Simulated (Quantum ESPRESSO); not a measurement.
# 1T-PtSSe, 1 layer: a series in the field along the normal, part 2 of 4

Aim: how the results for 1T-PtSSe, 1 layer change with the field along the normal.

Quantum ESPRESSO 7.5; plane-wave DFT, PBE, PseudoDojo fully relativistic norm-conserving pseudopotentials.

So far. Step 2 (Variable-cell relaxation of the reference):  The last row is no step: it is a fresh SCF in the final cell with a new plane-wave basis, +0 meV from the row before.

## Step 3: SCF with pw.x, 0 V/Å

The self-consistent run of this member.

Level of this step: plane-wave DFT, PBE, PseudoDojo fully relativistic norm-conserving pseudopotentials (Quantum ESPRESSO 7.5).

m0.scf.in

```
&control
  prefix = 'm0.scf'
  outdir = './out'
  pseudo_dir = './pseudo'
  calculation = 'scf'
  tprnfor = .true.
  tefield = .true.
  dipfield = .true.
/
&system
  ibrav = 0
  nat = 3
  ntyp = 3
  ecutwfc = 78
  ecutrho = 312
  occupations = 'smearing'
  smearing = 'fd'
  degauss = 0.002
  edir = 3
  emaxpos = 0.97
  eopreg = 0.04
  eamp = 0.0
  noncolin = .true.
  lspinorb = .true.
  nbnd = 46
/
&electrons
  conv_thr = 1e-09
  mixing_beta = 0.4
  electron_maxstep = 120
  mixing_mode = 'plain'
/
ATOMIC_SPECIES
  Se  78.9710  Se.dojo-fr-pbe-0.4-standard.upf
  Pt  195.0840  Pt.dojo-fr-pbe-0.4-standard.upf
  S   32.0600  S.dojo-fr-pbe-0.4-standard.upf
CELL_PARAMETERS angstrom
  3.62152478900000 0.00000000000000 0.00000000000000
  -1.81076239500000 3.13633246800000 0.00000000000000
  0.00000000000000 0.00000000000000 19.12240764700000
ATOMIC_POSITIONS crystal
  Se  0.666666666700 0.333333333300 0.434561167000
  Pt  0.000000000000 0.000000000000 0.505260447200
  S   0.333333333300 0.666666666700 0.568899914800
K_POINTS automatic
  6 6 1 0 0 0
```

The run is started by

```
$ OMP_NUM_THREADS=1 mpirun -n 4 pw.x -nk 2 -in m0.scf.in > m0.scf.out
```

Output:

```text
[banner, memory and clock lines left out]
Program PWSCF v.7.5 starts
[citation notice left out]

[...]
bravais-lattice index     =            0
     lattice parameter (alat)  =       6.8437  a.u.
     unit-cell volume          =    1465.7258 (a.u.)^3
     number of atoms/cell      =            3
     number of atomic types    =            3
     number of electrons       =        40.00
     number of Kohn-Sham states=           46
     kinetic-energy cutoff     =      78.0000  Ry
     charge density cutoff     =     312.0000  Ry
     scf convergence threshold =      1.0E-09
     mixing beta               =       0.4000
     number of iterations used =            8  plain     mixing
     Exchange-correlation= PBE
                           (   1   4   3   4   0   0   0)
     Non magnetic calculation with spin-orbit

[...]
PseudoPot. # 1 for Se read from file:
     ./pseudo/Se.dojo-fr-pbe-0.4-standard.upf
     Pseudo is Norm-conserving + core correction, Zval = 16.0
     Generated using ONCVPSP code by D. R. Hamann
     Using radial grid of 1214 points, 10 beta functions with:
                l(1) =   0
                l(2) =   0
                l(3) =   1
                l(4) =   1
                l(5) =   1
                l(6) =   1
                l(7) =   2
                l(8) =   2
                l(9) =   2
               l(10) =   2

     PseudoPot. # 2 for Pt read from file:
     ./pseudo/Pt.dojo-fr-pbe-0.4-standard.upf
     Pseudo is Norm-conserving + core correction, Zval = 18.0
     Generated using ONCVPSP code by D. R. Hamann
     Using radial grid of 1374 points, 14 beta functions with:
                l(1) =   0
                l(2) =   0
                l(3) =   1
                l(4) =   1
                l(5) =   1
                l(6) =   1
                l(7) =   2
                l(8) =   2
                l(9) =   2
               l(10) =   2
               l(11) =   3
               l(12) =   3
               l(13) =   3
               l(14) =   3

     PseudoPot. # 3 for S  read from file:
     ./pseudo/S.dojo-fr-pbe-0.4-standard.upf
     Pseudo is Norm-conserving + core correction, Zval =  6.0
     Generated using ONCVPSP code by D. R. Hamann
     Using radial grid of 1146 points, 10 beta functions with:
                l(1) =   0
                l(2) =   0
                l(3) =   1
                l(4) =   1
                l(5) =   1
                l(6) =   1
                l(7) =   2
                l(8) =   2
                l(9) =   2
               l(10) =   2

     atomic species   valence    mass     pseudopotential
     Se               16.00    78.97100     Se( 1.00)
     Pt               18.00   195.08400     Pt( 1.00)
     S                 6.00    32.06000     S ( 1.00)

     No symmetry found

[...]
number of k points=    20  Fermi-Dirac smearing, width (Ry)=  0.0020
[...]
Dense  grid:   136409 G-vectors     FFT dimensions: (  40,  40, 216)

     Initial potential from superposition of free atoms

     starting charge      39.9997, renormalised to      40.0000

     negative rho (up, down):  5.455E-05 0.000E+00

     Adding external electric field

     Computed dipole along edir(3) :
        Dipole                0.0001 Ry au,          0.0002 Debye
        Dipole field          0.0000 Ry au,

        Potential amp.       -0.0000 Ry
        Total length         34.6907 bohr

     Starting wfcs are   46 randomized atomic wfcs

     per-process dynamical memory:   218.3 Mb

     Self-consistent Calculation

     iteration #  1     ecut=    78.00 Ry     beta= 0.40
     Davidson diagonalization with overlap
     ethr =  1.00E-02,  avg # of iterations =  4.8

     negative rho (up, down):  2.080E-06 0.000E+00

     Adding external electric field

     Computed dipole along edir(3) :
        Dipole               -0.2412 Ry au,         -0.6132 Debye
        Dipole field         -0.0021 Ry au,

        Potential amp.        0.1435 Ry
        Total length         34.6907 bohr

     total energy              =    -526.05306708 Ry
     estimated scf accuracy    <       0.40331368 Ry

     iteration #  2     ecut=    78.00 Ry     beta= 0.40
[...]
negative rho (up, down):  1.365E-06 0.000E+00

[...]
Dipole                0.1442 Ry au,          0.3665 Debye
[...]
total energy              =    -526.12645118 Ry
     estimated scf accuracy    <       0.48942688 Ry

     iteration #  3     ecut=    78.00 Ry     beta= 0.40
[...]
negative rho (up, down):  1.120E-06 0.000E+00

[...]
Dipole               -0.0857 Ry au,         -0.2178 Debye
[...]
total energy              =    -526.18459131 Ry
     estimated scf accuracy    <       0.32983750 Ry

     iteration #  4     ecut=    78.00 Ry     beta= 0.40
[...]
negative rho (up, down):  1.910E-08 0.000E+00

[...]
Dipole               -0.1153 Ry au,         -0.2930 Debye
[...]
total energy              =    -526.20813837 Ry
     estimated scf accuracy    <       0.00806126 Ry

     iteration #  5     ecut=    78.00 Ry     beta= 0.40
[...]
c_bands:  1 eigenvalues not converged
     c_bands:  1 eigenvalues not converged
[...]
negative rho (up, down):  2.851E-08 0.000E+00

[...]
Dipole               -0.0757 Ry au,         -0.1925 Debye
[...]
total energy              =    -526.20846868 Ry
     estimated scf accuracy    <       0.00574596 Ry

     iteration #  6     ecut=    78.00 Ry     beta= 0.40
[...]
Dipole               -0.0882 Ry au,         -0.2243 Debye
[...]
total energy              =    -526.20916480 Ry
     estimated scf accuracy    <       0.00056869 Ry

[...]
iteration #  9     ecut=    78.00 Ry     beta= 0.40
[...]
Dipole               -0.0856 Ry au,         -0.2176 Debye
[...]
total energy              =    -526.20923521 Ry
     estimated scf accuracy    <       0.00000021 Ry

     iteration # 10     ecut=    78.00 Ry     beta= 0.40
[...]
Dipole               -0.0857 Ry au,         -0.2178 Debye
[...]
total energy              =    -526.20923525 Ry
     estimated scf accuracy    <       0.00000002 Ry

     iteration # 11     ecut=    78.00 Ry     beta= 0.40
[...]
Dipole               -0.0857 Ry au,         -0.2178 Debye
[...]
total energy              =    -526.20923525 Ry
     estimated scf accuracy    <          2.1E-09 Ry

     iteration # 12     ecut=    78.00 Ry     beta= 0.40
[...]
Dipole               -0.0858 Ry au,         -0.2181 Debye
[...]
End of self-consistent calculation

          k = 0.0000 0.0000 0.0000 ( 17153 PWs)   bands (ev):

   -99.7301 -99.7301 -65.0035 -65.0035 -50.0621 -50.0621 -50.0186 -50.0186
   -49.2534 -49.2534 -49.2063 -49.2063 -48.3742 -48.3742 -48.3296 -48.3296
   -48.3111 -48.3111 -15.4195 -15.4195 -13.3881 -13.3881  -6.9416  -6.9416
    -6.7364  -6.7364  -6.4368  -6.4368  -4.3437  -4.3437  -4.1435  -4.1435
    -2.4826  -2.4826  -1.9490  -1.9490  -1.5706  -1.5706  -1.2815  -1.2815
     1.7225   1.7225   1.8585   1.8585   3.4763   3.4763

          k = 0.0000 0.1925 0.0000 ( 17067 PWs)   bands (ev):

   -99.7300 -99.7300 -65.0040 -65.0040 -50.0652 -50.0651 -50.0214 -50.0179
   -49.2539 -49.2539 -49.2072 -49.2047 -48.3747 -48.3732 -48.3299 -48.3299
   -48.3107 -48.3107 -15.1118 -15.1005 -13.4281 -13.4155  -6.8831  -6.8749
    -6.6171  -6.5294  -6.2350  -6.1594  -4.7982  -4.7940  -4.3992  -4.3609
    -3.2088  -3.1809  -1.9267  -1.7364  -1.5818  -1.4212  -1.2401  -1.1897
     0.5114   0.5431   1.4546   1.4650   4.1328   4.1358

[...]
the Fermi energy is    -0.4216 ev

!    total energy              =    -526.20923525 Ry
     estimated scf accuracy    <          9.5E-10 Ry
     smearing contrib. (-TS)   =      -0.00000000 Ry
     internal energy E=F+TS    =    -526.20923525 Ry

     The total energy is F=E-TS. E is the sum of the following terms:
     one-electron contribution =   -2201.61454030 Ry
     hartree contribution      =    1095.56988224 Ry
     xc contribution           =    -102.38071383 Ry
     ewald contribution        =     682.21607351 Ry
     electric field correction =       0.00006312 Ry

     convergence has been achieved in  12 iterations

     Forces acting on atoms (cartesian axes, Ry/au):

     atom    1 type  1   force =     0.00000003    0.00000003   -0.00484903
     atom    2 type  2   force =     0.00000000    0.00000001    0.00065993
     atom    3 type  3   force =    -0.00000003   -0.00000004    0.00418910

     Total force =     0.006442     Total SCF correction =     0.000305

[...]
```

It took 3.4 min on 4 MPI ranks of Arm Neoverse V1, shared host; peak memory 1.4 GiB.

This step gave:

| Quantity | Value |
| --- | --- |
| free energy | -7159.4414 eV |
| Fermi energy | -0.4216 eV |
| dipole along the normal | -0.04541 e·Å |
| valence top, on the run's zero | -1.183 eV |
| conduction bottom, on the run's zero | 0.3975 eV |
| gap by band count | 1.581 eV |

## Step 4: Potential by pp.x, 0 V/Å

plot_num = 11 writes the bare and Hartree potential, from which vacuum levels or, in a crystal, the mean potential are read.

m0.pot.in

```
&inputpp
  prefix = 'm0.scf'
  outdir = './out'
  filplot = 'm0.pot.dat'
  plot_num = 11
/
```

The run is started by

```
$ OMP_NUM_THREADS=1 mpirun -n 4 pp.x -in m0.pot.in > m0.pot.out
```

Output:

```text
[banner, memory and clock lines left out]
Program POST-PROC v.7.5 starts

          URL

     ./out/m0.scf.save/

     IMPORTANT: XC functional enforced from input :
     Exchange-correlation= PBE
                           (   1   4   3   4   0   0   0)
     Any further DFT definition will be discarded
     Please, verify this is what you really want

     Adding external electric field

     Computed dipole along edir(3) :
        Dipole               -0.0858 Ry au,         -0.2181 Debye
        Dipole field         -0.0007 Ry au,

        Potential amp.        0.0510 Ry
        Total length         34.6907 bohr

     Calling punch_plot, plot_num =  11

     Adding external electric field

     Computed dipole along edir(3) :
        Dipole               -0.0858 Ry au,         -0.2181 Debye
        Dipole field         -0.0007 Ry au,

        Potential amp.        0.0510 Ry
        Total length         34.6907 bohr

     Writing data to file  m0.pot.dat
     Message from routine chdens:
     namelist plot not found or invalid, exiting
```

Run time: 1 s. Hardware: 4 MPI ranks; peak memory 0.09 GiB; 3.8 s of CPU time.

Read from the output:

```
slope of the potential above                                          : 2.46e-5 eV/Å
upper vacuum line continued to the top atoms, over the valence top    : 6.224 eV
slope of the potential below                                          : -3.75e-5 eV/Å
lower vacuum line continued to the bottom atoms, over the valence top : 5.500 eV
vacuum level at the upper face over the valence top of the mesh       : 6.224 eV
vacuum level at the lower face over the valence top of the mesh       : 5.500 eV
```

Electrostatic potential energy of an electron, with the sawtooth; zero at the highest filled level of the SCF mesh. The potential energy, planar mean by z:

z (Å), potential energy, planar mean (eV) and a bar from the least value:
```
        0        5.7 #############################
        1        5.5 #############################
        2        5.5 #############################
        3        5.5 #############################
        4        5.5 #############################
        5        5.5 #############################
        6        5.4 #############################
        7        4.5 ############################
        8       -7.1 ############
        9       -7.9 ###########
       10      -16.0 
       11       -8.8 ##########
       12        4.9 ############################
       13        6.2 ##############################
       14        6.2 ##############################
       15        6.2 ##############################
       16        6.2 ##############################
       17        6.2 ##############################
       18        6.2 ##############################
       19        5.8 #############################
```

(Part 2 of 4 ends here.)

[Logs are printed without paths, hosts, clocks, repeated set-up lines and the standing remarks that a program may print on its own settings, such as how far it seeks lower states.]

[Hosts, paths, dates, database ids (printed as entryN), source tags and the programs' standing remarks are cut or masked in the printed files.]

[Maps of the electrostatic potential energy from the unnamed code leave out the sawtooth potential of an applied field or a dipole correction, so their vacuum need not be flat; planar profiles and work functions include it.]
